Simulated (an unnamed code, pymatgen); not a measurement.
## From a powder pattern to the unit cell

The list is the powder pattern of one crystalline phase, taken with neutrons of λ = 2.0775 Å. It contains K, N and H.

The pattern is calculated, not measured: kinematic powder neutron diffraction, constant wavelength, bound coherent scattering lengths of natural elements, Lorentz factor 1/(sin² θ cos θ), nuclear scattering alone (pymatgen; isotropic B of 1.39 Å² (K), 1.38 Å² (N) and 1.72 Å² (H)). Listed are lines of intensity 0.1 or more between 10° and 80°.

2θ in degrees (relative intensity): 30.118 (54), 30.754 (16), 34.869 (0.6), 35.498 (21), 50.243 (35), 50.610 (100), 51.902 (18), 59.607 (12), 59.981 (7.5), 60.073 (50), 61.184 (28), 62.614 (17), 64.057 (0.4), 73.629 (9.3), 75.135 (34)

Find the lattice, the cell and the symmetry.

A cell with orthorhombic axes accounts for every line: 1/d² = h²/a² + k²/b² + l²/c². Least squares over the listed lines gives 1/a² = 0.044369, 1/b² = 0.020799 and 1/c² = 0.041760 Å⁻².

```
2θ (°)  1/d² obs  hkl  1/d² calc
30.118   0.06256  011    0.06256
30.754   0.06517  110    0.06517
34.869   0.08320  020    0.08320
35.498   0.08613  101    0.08613
50.243   0.16704  002    0.16704
50.610   0.16933  121    0.16932
51.902   0.17747  200    0.17747
59.607   0.22895  031    0.22895
59.981   0.23156  130    0.23156
60.073   0.23221  112    0.23221
61.184   0.24004  211    0.24003
62.614   0.25024  022    0.25024
64.057   0.26067  220    0.26067
73.629   0.33278  040    0.33278
75.135   0.34451  202    0.34451
```

Cell: a = 4.7475 Å, b = 6.9339 Å, c = 4.8935 Å; volume 161.1 Å³. The axes may be named in another order, which changes the symbols below.

All indices obey h+k+l=2n, so the lattice is body-centred (I). The space group sets no further condition on zones or rows. Absences alone leave I222, I2_12_12_1, I2mm, Im2m, Imm2 and Immm; intensities must choose among them.

The lines alone don't give the cell's content. In the model, 2 formula units of K2HN fill the cell, 20.1 Å³ a site, density 1.92 g/cm³.

The pattern was computed from this structure, K2HN, Imm2 (no. 44):

```
site  atom    x       y       z
  4d     K  1/2  0.2417  0.0317
  2a     N  1/2     1/2  0.4618
  2a     H  1/2     1/2  0.6753
```

The structure is made up (other elements in a known structure type) and was relaxed with DFT (PBEsol) in that symmetry; it need not be stable.

Run times and hardware (K2HN), all on 4 threads of Arm Neoverse V2, shared host:

| program | run | level | atoms | k-mesh | cutoff | wall time |
| --- | --- | --- | --- | --- | --- | --- |
| pymatgen | neutron powder pattern | – | – | – | – | 1.1 s |
| unnamed code | cell relaxation | PBEsol | 4 | 8×8×8 | 420 eV | 28 s |

[Logs are printed without paths, hosts, clocks, repeated set-up lines and the standing remarks that a program may print on its own settings, such as how far it seeks lower states.]

[A formula made up here can match a known compound.]
